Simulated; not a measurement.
# CdH2Se2 (built on the sites of a database entry of CdH2O2): phonons up a ladder of methods, part 3 of 3

Aim: how much do the phonons of CdH2Se2 (built on the sites of a database entry of CdH2O2) hang on the functional and the potentials, and what does each cost?

DFT PBEsol, scalar-relativistic, plane waves, PAW (the session's first sound run).

So far, highest optical mode at the zone centre (no LO-TO term) (cm⁻¹): step 5 (phonons at this level, cutoff 420 eV, task phonons by …, PBEsol, PAW) 2241; step 7 (LDA, PAW, cell volume -6.7 %) 2216; step 9 (PBE, PAW, cell volume +16.5 %) 2280; step 11 (LDA norm-conserving, cell volume -6.7 %, cutoff 1387.78 eV) 2215.

The structure was built from a prototype and need not be the compound's stable phase.

### Step 12. Relaxation at the next level, cutoff 500 eV, level r2SCAN+rVV10, PAW

The meta-GGA r2SCAN uses the kinetic energy density and often gives cells nearer experiment than a GGA. The rVV10 kernel adds long-range dispersion to the meta-GGA, which matters where layers or molecules are weakly bound. The cell is relaxed at this level first, starting from the base cell; the level goes from PBEsol, PAW to r2SCAN+rVV10, PAW, with a cutoff of 500 eV. More than one thing changes, so a shift can't be laid on one alone.

This step: DFT r2SCAN+rVV10, scalar-relativistic, plane waves, PAW.

Input file input.yaml:

```yaml
crystal:
  lattice:
    - [4.3232027255, 3.0369e-06, 0.0]
    - [-2.1616039927, 3.7440018675, 0.0]
    - [0.0, 0.0, 5.8999755183]
  atoms:
    - { symbol: Cd, position: [0.0, 0.0, 0.0] }
    - { symbol: H, position: [0.6666666667, 0.3333333333, 0.5300719403] }
    - { symbol: H, position: [0.3333333333, 0.6666666667, 0.4699280597] }
    - { symbol: Se, position: [0.6666666667, 0.3333333333, 0.7823062573] }
    - { symbol: Se, position: [0.3333333333, 0.6666666667, 0.2176937427] }
kpoints:
  mp_grid: { grid: [6, 6, 4] }
hamiltonian:
  xc: r2scan
  dispersion: rvv10
scf:
  occupations: { method: fixed }
output:
  forces: true
  stress: true
  eigenvalues: true
relax:
  adjacent_minimum: "off"
  f_tol: 0.001
  max_steps: 60
  cell: { stress_tol: 0.01 }
```

Launch:

```
$ dft run input.yaml --threads 8 --pin off --max-ram 14336MiB --backend cpu --events-out ev --progress --plain --runs-dir out
```

Numbers of over 12 decimals in the logs are rounded to 6 here.

Log:

```text
[...]
Crystal: 5 atoms, lattice volume = 95.498 Å³
Basis set: ecut = 500 eV, 2391 PW (Γ), exchange–correlation on 144×144×200 points (64 copies of the dense FFT grid, shifted against one another)
Bands: 33, of which v1, the nominal top of the filled ones, is band 27 counted from 1 (26 counted from 0)
Symmetry: 12 space group operations
[...]
k-points: 24 of 144
[...]
cell:  # Å, volume = 96.4065 Å³
    - [4.331615, 3.042761293162524e-6, 6.037177100433354e-19]
    - [-2.165810, 3.751287, 1.6493929399273664e-18]
    - [8.239054695009728e-19, 3.0748743524747113e-18, 5.933022]
  atoms:
    - { symbol: Cd, position: [0, 0, 0] }
    - { symbol: H, position: [0.666667, 0.333333, 0.531146] }
    - { symbol: H, position: [0.333333, 0.666667, 0.468854] }
    - { symbol: Se, position: [0.666667, 0.333333, 0.778853] }
    - { symbol: Se, position: [0.333333, 0.666667, 0.221147] }
[key lines of the parts left out:]
SCF converged after 5 iterations
Free energy (F): -19252.911554 eV
Fermi energy:    5.747554 eV
P = ⅓ Tr σ = 0.0002 GPa (0.002 kbar)
```

Run time: 12 s. Hardware: 8 threads of Arm Neoverse V2, shared host; peak memory 0.84 GiB.

Step by step:

```tsv
step	energy less that of the first step (eV)	largest force component (eV/Å)	pressure (GPa)	volume (Å³)
1	0.0000	0.5419	0.16	95.50
2	0.0992	0.7094	-1.76	95.41
3	-0.0122	0.0611	-0.13	96.35
4	-0.0125	0.0018	-0.01	96.43
5	-0.0125	0.0003	0.00	96.41
6*	-0.0127	0.0003	0.00	96.41
```

Relaxation steps marked * repeat the geometry before them on a plane-wave basis chosen anew for their cell, so energy and pressure can jump there. Relaxation step 2 was tried and not accepted.

Forces are held to the 12 operations that the run works with; a distortion that breaks them can't arise in this run.

```tsv
conventional cell, symmetrised	before	after	change
a (Å)	4.323	4.332	+0.2 %
b (Å)	4.323	4.332	+0.2 %
c (Å)	5.900	5.933	+0.6 %
volume (Å³/atom)	19.10	19.28	+1.0 %
```

The atoms that moved most (Å, as changes of fractional coordinates times the final cell):

```tsv
atom	dx	dy	dz	length
Se4	0.000	0.000	-0.020	0.020
Se5	0.000	0.000	0.020	0.020
H3	0.000	0.000	-0.006	0.006
H2	0.000	0.000	0.006	0.006
```

The relaxed structure:

```xyz
5
Lattice="4.3316 0.0000 0.0000 -2.1658 3.7513 0.0000 0.0000 0.0000 5.9330" Properties=species:S:1:pos:R:3 pbc="T T T"
Cd    0.0000    0.0000    0.0000
H     2.1658    1.2504    3.1513
H     0.0000    2.5009    2.7817
Se    2.1658    1.2504    4.6209
Se    0.0000    2.5009    1.3121
```

The volume is 19.28 Å³/atom, +1.0 % against the base level.

### Step 13. Phonons at this level, cutoff 500 eV, task phonons by finite displacements

Phonons at this level's own cell. They come from finite displacements.

Input file input.yaml:

```yaml
crystal:
  lattice:
    - [4.3316145934, 3.0428e-06, 0.0]
    - [-2.1658099318, 3.7512867559, 0.0]
    - [0.0, 0.0, 5.933022364]
  atoms:
    - { symbol: Cd, position: [0.0, 0.0, 0.0] }
    - { symbol: H, position: [0.6666666667, 0.3333333333, 0.5311456871] }
    - { symbol: H, position: [0.3333333333, 0.6666666667, 0.4688543129] }
    - { symbol: Se, position: [0.6666666667, 0.3333333333, 0.7788525648] }
    - { symbol: Se, position: [0.3333333333, 0.6666666667, 0.2211474352] }
kpoints:
  mp_grid: { grid: [6, 6, 4] }
hamiltonian:
  xc: r2scan
  dispersion: rvv10
scf:
  occupations: { method: fixed }
output:
  eigenvalues: true
phonons:
  method: fd
  supercell: [1, 1, 1]
```

Log:

```text
[...]
Crystal: 5 atoms, lattice volume = 96.406 Å³
Basis set: ecut = 500 eV, 2451 PW (Γ), exchange–correlation on 180×180×250 points (125 copies of the dense FFT grid, shifted against one another)
Bands: 33, of which v1, the nominal top of the filled ones, is band 27 counted from 1 (26 counted from 0)
Symmetry: 12 space group operations
k-points: 24 of 144
[...]
rVV10 density: all electrons in the spheres
[...]
largest difference from the sums on the solved wave vectors: F 6.06e-1 eV, S 8.65e-4 and C_V 2.58e-4 eV/K
  zero-point energy: 0.431850 eV/cell   skipped modes (ω ≤ 0): 3   left out of the sums: 7.10e-5 of the cell's modes: C_V's classical limit lies that fraction below 3 k_B per atom; for a crystal, a wire or a layer, F and S can be off by more, and a phonons.interpolated_qmesh denser along its periods is the remedy for the sampling
[key lines of the parts left out:]
SCF converged after 2 iterations
Free energy (F): -19252.911554 eV
Fermi energy:    5.747554 eV
```

Run time: 31 s. Hardware: 8 threads; peak memory 1.1 GiB; 4 min of CPU time.

Without the LO-TO term. Patterns of degenerate modes are one choice out of their space. Modes at Γ, with each element's share of the kinetic energy:

```tsv
mode	frequency (cm⁻¹)	symmetry	Cd %	H %	Se %
1	0.0	acoustic	41	1	58
2	0.0	acoustic	41	1	58
3	0.0	acoustic	41	1	58
4	79.1	Eu	49	22	29
5	79.1	Eu	49	22	29
6	96.5	Eg	0	1	99
7	96.5	Eg	0	1	99
8	118.2	A2u	59	0	41
9	152.2	A1g	0	1	99
10	248.5	Eu	9	78	13
11	248.5	Eu	9	78	13
12	461.3	Eg	0	99	1
13	461.3	Eg	0	99	1
14	2348.4	A2u	0	99	1
15	2354.6	A1g	0	99	1
```

The highest optical mode at the zone centre (no LO-TO term) is 2354.6 cm⁻¹, +113.3 cm⁻¹ against the base run, at a volume +1.0 % from the base. Acoustic zeros apart, the lowest mode solved is real, 79.1 cm⁻¹.

### Step 14. Comparing the runs

Times are for 8 threads of Arm Neoverse V2, shared host. The series side by side:

```tsv
no.	level	highest optical mode at the zone centre (no LO-TO term) (cm⁻¹)	volume per atom (Å³)	lowest optical zone-centre mode (cm⁻¹)	time	memory (GiB)
1	PBEsol, PAW	2241	19.10	45.62	46 s	1.6
2	LDA, PAW	2216	17.82	-84.93	42 s	1.6
3	PBE, PAW	2280	22.26	66.92	70 s	2.8
4	LDA, NC	2215	17.82	-85.82	2.3 min	3.3
5	r2SCAN+rVV10, PAW	2355	19.28	79.12	31 s	1.1
```

### Step 15. Relaxation at the next level, cutoff 250 eV, level PBEsol, PAW, 250 eV

This rung keeps the level and lowers the cutoff, to see what a cheap basis costs in accuracy. The cell is relaxed at this level first, starting from the base cell; the level goes from PBEsol, PAW to PBEsol, PAW, 250 eV, with a cutoff of 250 eV.

This step: DFT PBEsol, scalar-relativistic, plane waves, PAW.

Input file input.yaml:

```yaml
crystal:
  lattice:
    - [4.3232027255, 3.0369e-06, 0.0]
    - [-2.1616039927, 3.7440018675, 0.0]
    - [0.0, 0.0, 5.8999755183]
  atoms:
    - { symbol: Cd, position: [0.0, 0.0, 0.0] }
    - { symbol: H, position: [0.6666666667, 0.3333333333, 0.5300719403] }
    - { symbol: H, position: [0.3333333333, 0.6666666667, 0.4699280597] }
    - { symbol: Se, position: [0.6666666667, 0.3333333333, 0.7823062573] }
    - { symbol: Se, position: [0.3333333333, 0.6666666667, 0.2176937427] }
kpoints:
  mp_grid: { grid: [6, 6, 4] }
hamiltonian:
  xc: pbesol
scf:
  occupations: { method: fixed }
output:
  forces: true
  stress: true
  eigenvalues: true
basis:
  ecutwfc: 250.0
relax:
  adjacent_minimum: "off"
  f_tol: 0.001
  max_steps: 60
  cell: { stress_tol: 0.01 }
```

Log:

```text
Warning: basis.ecutwfc = 250 eV is below the records' recommended 420 eV, and the density's cutoff is lower with it unless basis.ecutrho_ratio is high enough to keep the records' density cutoff: compare with a run at a higher cutoff
Engine: dft, aarch64-unknown-linux-gnu
Pseudopotentials: kind: paw
Pseudopotential: Cd, paw, valence charge 20, recommended cutoff 420 eV (normal), Cd.paw
[...]
cell:  # Å, volume = 95.7839 Å³
    - [4.345109, 3.0522402149796145e-6, -1.617244965670023e-19]
    - [-2.172557, 3.762973, -4.418410101499051e-19]
    - [-2.2070861108959724e-19, -8.237003791475087e-19, 5.858152]
  atoms:
    - { symbol: Cd, position: [0, 0, 0] }
    - { symbol: H, position: [0.666667, 0.333333, 0.525424] }
    - { symbol: H, position: [0.333333, 0.666667, 0.474576] }
    - { symbol: Se, position: [0.666667, 0.333333, 0.779866] }
    - { symbol: Se, position: [0.333333, 0.666667, 0.220134] }
[key lines of the parts left out:]
Free energy (F): -19061.980522 eV
Fermi energy:    6.036648 eV
P = ⅓ Tr σ = -0.0148 GPa (-0.148 kbar)
```

Run time: 20 s. Hardware: 8 threads; peak memory 0.39 GiB.

No converged result was reached; the numbers in the log don't describe the system.

The program's message: “variable-cell relaxation did not converge after 61 `relax_step` rows, as none of its last 20 fresh-basis SCF(s) at a relaxed cell met both thresholds with a finite energy. The last misses `relax.cell. …”

### Step 16. The ladder

All rungs together, with their cost.

Cost is the CPU time of the rung's last relaxation and its phonon run, which differ in method or in what they compute, so the costs are not like for like. Ladder, by row:

```tsv
level	volume (Å³/atom)	gap on mesh (eV)	highest optical mode at Γ (cm⁻¹)	lowest solved mode, acoustic zeros apart (cm⁻¹)	highest frequency (cm⁻¹)	zero-point energy (eV/cell)	mean ε∞	core-minutes
PBEsol, PAW	19.1	0.922	2241	45.6	–	–	6.238	5.9
LDA, PAW	17.82	0.839	2216	-84.9	–	–	6.882	5.8
PBE, PAW	22.26	0.973	2280	66.9	–	–	5.23	10
LDA, NC	17.82	0.828	2214	-85.8	–	–	6.891	20.5
r2SCAN+rVV10, PAW	19.28	1.582	2355	79.1	–	–	–	5.4
```

### Step 17. Summary of results

```yaml
highest_optical_mode_at_the_zone_centre_no_lo_to_term_pbesol_paw: 2241 cm⁻¹
highest_optical_mode_at_the_zone_centre_no_lo_to_term_lda_paw: 2216 cm⁻¹
highest_optical_mode_at_the_zone_centre_no_lo_to_term_pbe_paw: 2280 cm⁻¹
highest_optical_mode_at_the_zone_centre_no_lo_to_term_lda_nc: 2215 cm⁻¹
highest_optical_mode_at_the_zone_centre_no_lo_to_term_r2scan_rvv10_paw: 2355 cm⁻¹
```

Across the rungs the highest optical mode at the zone centre (no LO-TO term) spans 2215 cm⁻¹ (LDA, NC) to 2355 cm⁻¹ (r2SCAN+rVV10, PAW), a spread of 6.3 % of the base value, while the cell spans 17.82 (LDA, NC) to 22.26 Å³/atom (PBE, PAW). Whether the structure is stable hangs on the level: modes beyond 10i cm⁻¹ appear under LDA, PAW and LDA, NC alone. The phonon runs cost from 4 min (r2SCAN+rVV10, PAW) to 18 min (LDA, NC) of CPU time. The rungs differ in method, mesh or in what they compute (field response, Raman tensors), so these times are not like for like. The lowest optical mode at Γ spans -86 cm⁻¹ (LDA, NC) to 79 cm⁻¹ (r2SCAN+rVV10, PAW) (negative means imaginary). No phonons came of PBEsol, PAW, 250 eV: the run did not converge. With the field response the log warns that the k mesh is coarse for the force constants too, so the frequencies may not be converged. The starting cell was built on a prototype and not taken from a measurement, so the phase need not exist. These are harmonic frequencies at zero temperature: anharmonic shifts, linewidths and thermal expansion are left out.

[Logs are printed without paths, hosts, clocks, repeated set-up lines and the standing remarks that a program may print on its own settings, such as how far it seeks lower states.]

[Hosts, paths, dates, database ids (printed as entryN), source tags and the programs' standing remarks are cut or masked in the printed files.]
